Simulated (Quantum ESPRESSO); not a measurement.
**KScS2 (invented, CuAu-ordered zincblende type): deformation potentials from strained cells**

Aim: how do the band edges of KScS2 (invented, CuAu-ordered zincblende type) move and split under small strains? The cell was relaxed beforehand at this level; its volume lies 14.7 % under that of the starting entry.

Method: DFT PBE, scalar-relativistic, plane waves, GBRV ultrasoft pseudopotentials, in Quantum ESPRESSO 7.5.

## (1) The structure

Symmetry: P-4m2, No. 115, tetragonal system. Conventional cell: a = 4.134 Å, b = 4.134 Å, c = 7.229 Å, α = 90.00°, β = 90.00°, γ = 90.00°. Nearest to K lie 4 S at 3.07 Å. Sc has 4 S at 2.47 Å nearest. Nearest to S lie 2 Sc at 2.47 Å and 2 K at 3.07 Å. Farther neighbours and most contacts between anions are not listed.

Coordinates:

```cif
data_structure
_symmetry_space_group_name_H-M 'P 1'
_symmetry_Int_Tables_number 1
_cell_length_a 4.1337
_cell_length_b 4.1337
_cell_length_c 7.2291
_cell_angle_alpha 90.000
_cell_angle_beta 90.000
_cell_angle_gamma 90.000
_cell_volume 123.53
loop_
_atom_site_label
_atom_site_type_symbol
_atom_site_fract_x
_atom_site_fract_y
_atom_site_fract_z
_atom_site_occupancy
K1 K 0.00000 0.00000 0.00000 1
Sc2 Sc 0.50000 0.50000 0.50000 1
S3 S 0.00000 0.50000 0.31399 1
S4 S 0.50000 0.00000 0.68601 1
```

## (2) Ground state

The self-consistent density of the unstrained cell, on which its band runs build.

Contents of scf.in:

```
 &control
    calculation='scf',
    prefix='x',
    outdir='./tmp',
    pseudo_dir='./pseudo',
    tprnfor=.true.,
    tstress=.true.,
 /
 &system
    ibrav=0,
    nat=4,
    ntyp=3,
    ecutwfc=40.0,
    ecutrho=240.0,
    occupations='fixed',
    nbnd=18,
 /
 &electrons
    conv_thr=1.0d-12,
    mixing_beta=0.7,
    electron_maxstep=100,
 /
ATOMIC_SPECIES
 K      39.0983  K.upf
 Sc     44.9559  Sc.upf
 S      32.0600  S.upf
CELL_PARAMETERS angstrom
     4.133675339    0.000000000    0.000000000
     0.000000000    4.133675339    0.000000000
     0.000000000    0.000000000    7.229080863
ATOMIC_POSITIONS crystal
 K      0.000000000   0.000000000   0.000000000
 Sc     0.500000000   0.500000000   0.500000000
 S      0.000000000   0.500000000   0.313991545
 S      0.500000000   0.000000000   0.686008455
K_POINTS automatic
 6 6 4 0 0 0
```

On the command line:

```
$ OMP_NUM_THREADS=1 mpirun -n 4 pw.x -nk 4 -in scf.in > scf.out
```

Output:

```text
Program PWSCF v.7.5

     This program is part of the open-source Quantum ESPRESSO suite
     for quantum simulation of materials; please cite
         "P. Giannozzi et al., J. Phys.:Condens. Matter 21 395502 (2009);
         "P. Giannozzi et al., J. Phys.:Condens. Matter 29 465901 (2017);
         "P. Giannozzi et al., J. Chem. Phys. 152 154105 (2020);
     in publications or presentations arising from this work. More details at

     Message from routine setup:
[...]
Total force =     0.000043     Total SCF correction =     0.000001

     Computing stress (Cartesian axis) and pressure

          total   stress  (Ry/bohr**3)                   (kbar)     P=       -1.28
  -0.00001808   0.00000000   0.00000000           -2.66        0.00        0.00
   0.00000000  -0.00001808   0.00000000            0.00       -2.66        0.00
   0.00000000   0.00000000   0.00001015            0.00        0.00        1.49

     Writing all to output data dir ./tmp/x.save/ :
     XML data file, charge density, pseudopotentials, collected wavefunctions

   JOB DONE.
[key lines of the parts left out:]
!    total energy              =    -199.96596027 Ry
convergence has been achieved in  19 iterations
```

It took 22 s on 4 MPI ranks of Arm Neoverse V2, shared host; peak memory 0.12 GiB; 89 s of CPU time.

This step gave:

```yaml
free_energy: -2720.6755 eV
energy_per_atom: -680.1689 eV
volume_per_atom: 30.88 Å³
pressure: -0.1277 GPa
gap_on_the_ground_state_mesh: 2.633 eV
```

At this level the gap is 2.63 eV on the k-mesh of the self-consistent run, which can miss the band edges.

## (3) Effective masses

The curvature is taken from levels at small steps around each extremum, in 13 directions and at two step lengths.

Contents of bands.in:

```
 &control
  verbosity = 'high'
    calculation='bands',
    prefix='x',
    outdir='./tmp',
    pseudo_dir='./pseudo',
 /
 &system
  nbnd = 26
    ibrav=0,
    nat=4,
    ntyp=3,
    ecutwfc=40.0,
    ecutrho=240.0,
    occupations='fixed',
 /
 &electrons
  diago_full_acc = .true.
  diago_thr_init = 1.0d-9
    conv_thr=1.0d-12,
    mixing_beta=0.7,
    electron_maxstep=100,
 /
ATOMIC_SPECIES
 K      39.0983  K.upf
 Sc     44.9559  Sc.upf
 S      32.0600  S.upf
CELL_PARAMETERS angstrom
     4.133675339    0.000000000    0.000000000
     0.000000000    4.133675339    0.000000000
     0.000000000    0.000000000    7.229080863
ATOMIC_POSITIONS crystal
 K      0.000000000   0.000000000   0.000000000
 Sc     0.500000000   0.500000000   0.500000000
 S      0.000000000   0.500000000   0.313991545
 S      0.500000000   0.000000000   0.686008455
K_POINTS crystal
 212
  -0.500000000 -0.500000000 -0.500000000 1
  -0.473684205 -0.500000000 -0.500000000 1
  -0.500000000 -0.473684205 -0.500000000 1
  -0.500000000 -0.500000000 -0.453978242 1
  -0.481391923 -0.481391923 -0.500000000 1
  -0.481391923 -0.518608077 -0.500000000 1
  -0.481391923 -0.500000000 -0.467457703 1
  -0.481391923 -0.500000000 -0.532542297 1
      [... 204 more points cut here ...]
```

On the command line:

```
$ OMP_NUM_THREADS=1 mpirun -n 4 pw.x -nk 4 -in bands.in > bands.out
```

Output:

```text
[banner, memory and clock lines left out]
Program PWSCF v.7.5

     Atomic positions and unit cell read from directory:
     ./tmp/x.save/

     Message from routine setup:
     using ibrav=0 with symmetry is DISCOURAGED, use correct ibrav instead

     G-vector sticks info

     bravais-lattice index     =            0
     lattice parameter (alat)  =       7.8115  a.u.
     unit-cell volume          =     833.5898 (a.u.)^3
     number of atoms/cell      =            4
     number of atomic types    =            3
     number of electrons       =        32.00
[...]
k =-0.4737-0.5000-0.2859 (  3540 PWs)   bands (ev):

[...]
k =-0.5000-0.4737-0.2859 (  3540 PWs)   bands (ev):

[...]
k =-0.5000-0.5000-0.2596 (  3552 PWs)   bands (ev):

[...]
11.5940  11.5940

     [... levels at further points cut ...]
          k =-0.4696-0.5304-0.0304 (  3541 PWs)   bands (ev):

[...]
-7.3399  -7.3345   0.6413   1.0761   1.5041   2.1856   2.1905   2.6904
     5.4953   5.5069   6.2181   6.6249   6.8659   8.2713   9.1816   9.1885
    11.7255  11.9749

     XML data file, pseudopotentials, collected wavefunctions
```

It took 83 s on 4 MPI ranks; peak memory 0.09 GiB; 5.5 min of CPU time.

This step gave:

* gap: 2.633 eV
* least direct gap at the extrema: 2.793 eV

Principal masses from central differences at 0.008 and 0.03 1/Å; none where several bands meet, where no mass tensor could be fitted or where the gap at the point is too small for a parabola; 0.04 and 0.08 1/Å away from Γ, extrapolated to zero step, since the plane-wave count jumps with k. Band extrema:

| band | point | k1 | k2 | k3 | valleys in the zone | degeneracy | E - E_VBM (eV) | direct gap there (eV) | m1 (m_e) | m2 (m_e) | m3 (m_e) | DOS mass of one valley (m_e) | conductivity mass (m_e) | non-parabolicity (1/eV) |
| --- | --- | --- | --- | --- | --- | --- | --- | --- | --- | --- | --- | --- | --- | --- |
| conduction | A | -0.5 | -0.5 | -0.5 | 1 | 2 | 2.633 | 3.087 | - | - | - | - | - | - |
| conduction | Z | 0 | 0 | -0.5 | 1 | 1 | 3.113 | 3.131 | 4.45 | 4.45 | 4.65 | 4.51 | 4.51 | - |
| valence | Γ | 0 | 0 | 0 | 1 | 2 | 0 | 3.235 | - | - | - | - | - | - |
| valence | M | -0.5 | -0.5 | 0 | 1 | 1 | -0.1477 | 2.793 | 1.03 | 11.8 | 11.8 | 5.25 | 2.63 | - |

The refined gap is 2.633 eV, within a few meV of the value on the ground-state mesh.

## (4) Ground state of the strained cell: uniform, +1 %

Uniform scaling of the cell gives the volume potentials and the stiffness against it.

The cell differs from the one that the last finished run ended in (a 4.134 → 4.175 Å, b 4.134 → 4.175 Å, c 7.229 → 7.301 Å).

Contents of relax.in:

```
 &control
    calculation='relax',
    prefix='x',
    outdir='./tmp',
    pseudo_dir='./pseudo',
    tprnfor=.true.,
    tstress=.true.,
    forc_conv_thr=1.5d-04,
    etot_conv_thr=1.0d-06,
    nstep=40,
 /
 &system
    ibrav=0,
    nat=4,
    ntyp=3,
    ecutwfc=40.0,
    ecutrho=240.0,
    occupations='fixed',
    nbnd=18,
 /
 &electrons
    conv_thr=1.0d-10,
    mixing_beta=0.7,
    electron_maxstep=100,
 /
 &ions
 /
ATOMIC_SPECIES
 K      39.0983  K.upf
 Sc     44.9559  Sc.upf
 S      32.0600  S.upf
CELL_PARAMETERS angstrom
     4.175012092    0.000000000    0.000000000
     0.000000000    4.175012092    0.000000000
     0.000000000    0.000000000    7.301371672
ATOMIC_POSITIONS crystal
 K      0.000000000   0.000000000   0.000000000
 Sc     0.500000000   0.500000000   0.500000000
 S      0.000000000   0.500000000   0.313991545
 S      0.500000000   0.000000000   0.686008455
K_POINTS automatic
 4 4 2 0 0 0
```

On the command line:

```
$ OMP_NUM_THREADS=1 mpirun -n 4 pw.x -nk 4 -in relax.in > relax.out
```

Output:

```text
[banner, memory and clock lines left out]
Program PWSCF v.7.5

     Message from routine setup:
     using ibrav=0 with symmetry is DISCOURAGED, use correct ibrav instead

     G-vector sticks info

     bravais-lattice index     =            0
     lattice parameter (alat)  =       7.8896  a.u.
     unit-cell volume          =     858.8484 (a.u.)^3
     number of atoms/cell      =            4
     number of atomic types    =            3
     number of electrons       =        32.00
[...]
bfgs converged in   6 scf cycles and   5 bfgs steps
     (criteria: energy <  1.0E-06 Ry, force <  1.5E-04 Ry/Bohr)

     End of BFGS Geometry Optimization

     Final energy             =    -199.9654058940 Ry

     File ./tmp/x.bfgs deleted, as requested
Begin final coordinates

ATOMIC_POSITIONS (crystal)
[...]
S                0.0000000000        0.5000000000        0.3165976055
S                0.5000000000        0.0000000000        0.6834023945
End final coordinates

     XML data file, charge density, pseudopotentials, collected wavefunctions
[key lines of the parts left out:]
!    total energy              =    -199.96540589 Ry
convergence has been achieved in   8 iterations
```

Elapsed: 45 s, on 4 MPI ranks; peak memory 0.15 GiB; 3 min of CPU time.

Relaxation path:

| step | energy less that of the first step (eV) | largest force (eV/Å) |
| --- | --- | --- |
| 1 | 0.0000 | 0.1444 |
| 2 | -0.0008 | 0.1217 |
| 3 | -0.0015 | 0.0969 |
| 4 | -0.0023 | 0.0598 |
| 5 | -0.0027 | 0.0040 |
| 6 | -0.0027 | 0.0000 |

The atoms that moved most (Å):

| atom | dx | dy | dz | length |
| --- | --- | --- | --- | --- |
| S4 | 0.000 | 0.000 | -0.019 | 0.019 |
| S3 | 0.000 | 0.000 | 0.019 | 0.019 |

A gap read on the k-mesh alone can miss the band edges.

The relaxation ends 0.7 meV an atom lower, with a largest force of 1.6e-5 eV/Å.

## (5) Strained cell: uniform, +1 %

The levels at the band extrema in this cell.

Contents of bands.in:

```
 &control
  verbosity = 'high'
    calculation='bands',
    prefix='x',
    outdir='./tmp',
    pseudo_dir='./pseudo',
 /
 &system
  nbnd = 24
    ibrav=0,
    nat=4,
    ntyp=3,
    ecutwfc=40.0,
    ecutrho=240.0,
    occupations='fixed',
 /
 &electrons
  diago_full_acc = .true.
  diago_thr_init = 1.0d-9
    conv_thr=1.0d-10,
    mixing_beta=0.7,
    electron_maxstep=100,
 /
 ATOMIC_SPECIES
 K      39.0983  K.upf
 Sc     44.9559  Sc.upf
 S      32.0600  S.upf
CELL_PARAMETERS angstrom
     4.175012092    0.000000000    0.000000000
     0.000000000    4.175012092    0.000000000
     0.000000000    0.000000000    7.301371672
ATOMIC_POSITIONS crystal
 K      0.000000000   0.000000000   0.000000000
 Sc     0.500000000   0.500000000   0.500000000
 S      0.000000000   0.500000000   0.316597606
 S      0.500000000   0.000000000   0.683402394
K_POINTS crystal
 3
   0.500000000  0.500000000  0.500000000 1
   0.000000000  0.000000000  0.500000000 1
   0.000000000  0.000000000  0.000000000 1
```

On the command line:

```
$ OMP_NUM_THREADS=1 mpirun -n 4 pw.x -nk 4 -in bands.in > bands.out
```

Output:

```text
[banner, memory and clock lines left out]
Program PWSCF v.7.5

     Atomic positions and unit cell read from directory:
     ./tmp/x.save/

     Message from routine setup:
     using ibrav=0 with symmetry is DISCOURAGED, use correct ibrav instead

     Message from routine divide_et_impera:
     suboptimal parallelization: some nodes have no k-points

     G-vector sticks info

     bravais-lattice index     =            0
     lattice parameter (alat)  =       7.8896  a.u.
     unit-cell volume          =     858.8484 (a.u.)^3
     number of atoms/cell      =            4
[...]
k = 0.5000 0.5000 0.2859 (  3688 PWs)   bands (ev):

   -45.9054 -26.3658 -24.5940 -24.5078 -24.5078 -10.0227 -10.0227  -9.7870
    -7.5352  -7.5352   0.5272   1.0789   1.2155   2.0155   2.0155   2.2382
     5.2598   5.2598   5.9703   6.0437   6.8155   8.6693   8.9811   8.9811

          k = 0.0000 0.0000 0.2859 (  3644 PWs)   bands (ev):

[...]
k = 0.0000 0.0000 0.0000 (  3619 PWs)   bands (ev):

[...]
-8.0963  -7.5262   0.7421   1.3410   1.3410   1.4667   2.6451   2.6451
     5.8042   5.9632   5.9683   6.5768   7.6836   7.6836   8.5772   8.7711

     XML data file, pseudopotentials, collected wavefunctions
```

It took 2.2 s on 4 MPI ranks; peak memory 0.15 GiB.

From the highest filled level of the list; bands 1 to 16 are filled. Levels at the listed points:

| k1 | k2 | k3 | band 14 (eV) | band 15 (eV) | band 16 (eV) | band 17 (eV) | band 18 (eV) | band 19 (eV) |
| --- | --- | --- | --- | --- | --- | --- | --- | --- |
| 0.5 | 0.5 | 0.5 | -0.6296 | -0.6296 | -0.4068 | 2.615 | 2.615 | 3.325 |
| 0 | 0 | 0.5 | -1.298 | -0.0151 | -0.0151 | 3.078 | 3.32 | 3.615 |
| 0 | 0 | 0 | -1.178 | 0 | 0 | 3.159 | 3.318 | 3.323 |

## (6) Ground state of the strained cell: uniform, -1 %

The same strain reversed: the difference of the two runs gives the linear term.

The cell differs from the one that the last finished run ended in (a 4.175 → 4.092 Å, b 4.175 → 4.092 Å, c 7.301 → 7.157 Å).

relax.in, as its differences from that of step 4:

```diff
@@ -32,5 +32,5 @@
 CELL_PARAMETERS angstrom
-     4.175012092    0.000000000    0.000000000
-     0.000000000    4.175012092    0.000000000
-     0.000000000    0.000000000    7.301371672
+     4.092338586    0.000000000    0.000000000
+     0.000000000    4.092338586    0.000000000
+     0.000000000    0.000000000    7.156790054
 ATOMIC_POSITIONS crystal
```

On the command line:

```
$ OMP_NUM_THREADS=1 mpirun -n 4 pw.x -nk 4 -in relax.in > relax.out
```

Output:

```text
[banner, memory and clock lines left out]
Program PWSCF v.7.5

     Message from routine setup:
     using ibrav=0 with symmetry is DISCOURAGED, use correct ibrav instead

     G-vector sticks info

     bravais-lattice index     =            0
     lattice parameter (alat)  =       7.7334  a.u.
     unit-cell volume          =     808.8314 (a.u.)^3
     number of atoms/cell      =            4
     number of atomic types    =            3
     number of electrons       =        32.00
[...]
bfgs converged in   6 scf cycles and   5 bfgs steps
     (criteria: energy <  1.0E-06 Ry, force <  1.5E-04 Ry/Bohr)

     End of BFGS Geometry Optimization

     Final energy             =    -199.9645725592 Ry

     File ./tmp/x.bfgs deleted, as requested
Begin final coordinates

ATOMIC_POSITIONS (crystal)
[...]
S                0.0000000000        0.5000000000        0.3113762690
S                0.5000000000        0.0000000000        0.6886237310
End final coordinates

     XML data file, charge density, pseudopotentials, collected wavefunctions
[key lines of the parts left out:]
!    total energy              =    -199.96457256 Ry
convergence has been achieved in   3 iterations
```

It took 45 s on 4 MPI ranks; peak memory 0.15 GiB.

The steps of the relaxation:

| step | energy less that of the first step (eV) | largest force (eV/Å) |
| --- | --- | --- |
| 1 | 0.0000 | 0.1627 |
| 2 | -0.0010 | 0.1336 |
| 3 | -0.0019 | 0.1016 |
| 4 | -0.0027 | 0.0536 |
| 5 | -0.0030 | 0.0000 |
| 6 | -0.0030 | 0.0000 |

The atoms that moved most (Å):

| atom | dx | dy | dz | length |
| --- | --- | --- | --- | --- |
| S4 | 0.000 | 0.000 | 0.019 | 0.019 |
| S3 | 0.000 | 0.000 | -0.019 | 0.019 |

Final coordinates:

```
K Sc S
1.0
     4.09234    0.00000    0.00000
     0.00000    4.09234    0.00000
     0.00000    0.00000    7.15679
K Sc S
1 1 2
Direct
  0.00000 0.00000 0.00000
  0.50000 0.50000 0.50000
  0.00000 0.50000 0.31138
  0.50000 0.00000 0.68862
```

The relaxation ends 0.8 meV an atom lower, with a largest force of 1.7e-5 eV/Å.

## (7) Strained cell: uniform, -1 %

bands.in, as its differences from that of step 5:

```diff
@@ -28,5 +28,5 @@
 CELL_PARAMETERS angstrom
-     4.175012092    0.000000000    0.000000000
-     0.000000000    4.175012092    0.000000000
-     0.000000000    0.000000000    7.301371672
+     4.092338586    0.000000000    0.000000000
+     0.000000000    4.092338586    0.000000000
+     0.000000000    0.000000000    7.156790054
 ATOMIC_POSITIONS crystal
@@ -34,4 +34,4 @@
  Sc     0.500000000   0.500000000   0.500000000
- S      0.000000000   0.500000000   0.316597606
- S      0.500000000   0.000000000   0.683402394
+ S      0.000000000   0.500000000   0.311376269
+ S      0.500000000   0.000000000   0.688623731
 K_POINTS crystal
```

On the command line:

```
$ OMP_NUM_THREADS=1 mpirun -n 4 pw.x -nk 4 -in bands.in > bands.out
```

Output:

```text
[banner, memory and clock lines left out]
Program PWSCF v.7.5

     Atomic positions and unit cell read from directory:
     ./tmp/x.save/

     Message from routine setup:
     using ibrav=0 with symmetry is DISCOURAGED, use correct ibrav instead

     Message from routine divide_et_impera:
     suboptimal parallelization: some nodes have no k-points

     G-vector sticks info

     bravais-lattice index     =            0
     lattice parameter (alat)  =       7.7334  a.u.
     unit-cell volume          =     808.8314 (a.u.)^3
     number of atoms/cell      =            4
[...]
k = 0.5000 0.5000 0.2859 (  3464 PWs)   bands (ev):

   -45.3241 -25.7312 -24.0187 -23.9511 -23.9511  -9.4435  -9.4435  -9.1833
    -7.1198  -7.1198   0.9147   1.4115   1.6042   2.4136   2.4136   2.5597
     5.7105   5.7105   6.5524   6.5838   7.3504   9.2747   9.5810   9.5810

          k = 0.0000 0.0000 0.2859 (  3444 PWs)   bands (ev):

[...]
k = 0.0000 0.0000 0.0000 (  3443 PWs)   bands (ev):

[...]
-7.7624  -7.0849   1.0516   1.7529   1.7529   1.8462   3.0623   3.0623
     6.3588   6.5110   6.5278   6.9367   8.2815   8.2815   9.2574   9.2698

     XML data file, pseudopotentials, collected wavefunctions
```

Run time: 2.4 s. Hardware: 4 MPI ranks; peak memory 0.15 GiB; 9.1 s of CPU time.

From the highest filled level of the list; bands 1 to 16 are filled. Levels at the listed points:

| k1 | k2 | k3 | band 14 (eV) | band 15 (eV) | band 16 (eV) | band 17 (eV) | band 18 (eV) | band 19 (eV) |
| --- | --- | --- | --- | --- | --- | --- | --- | --- |
| 0.5 | 0.5 | 0.5 | -0.6487 | -0.6487 | -0.5027 | 2.648 | 2.648 | 3.49 |
| 0 | 0 | 0.5 | -1.3 | -0.0231 | -0.0231 | 3.143 | 3.45 | 3.708 |
| 0 | 0 | 0 | -1.216 | 0 | 0 | 3.296 | 3.449 | 3.465 |

[end of part 1 of 3]

[Launcher and loader lines and one remark on files are left out of these logs.]

[Logs are printed without paths, hosts, clocks, repeated set-up lines and the standing remarks that a program may print on its own settings, such as how far it seeks lower states.]

[Hosts, paths, dates, database ids (printed as entryN), source tags and the programs' standing remarks are cut or masked in the printed files.]
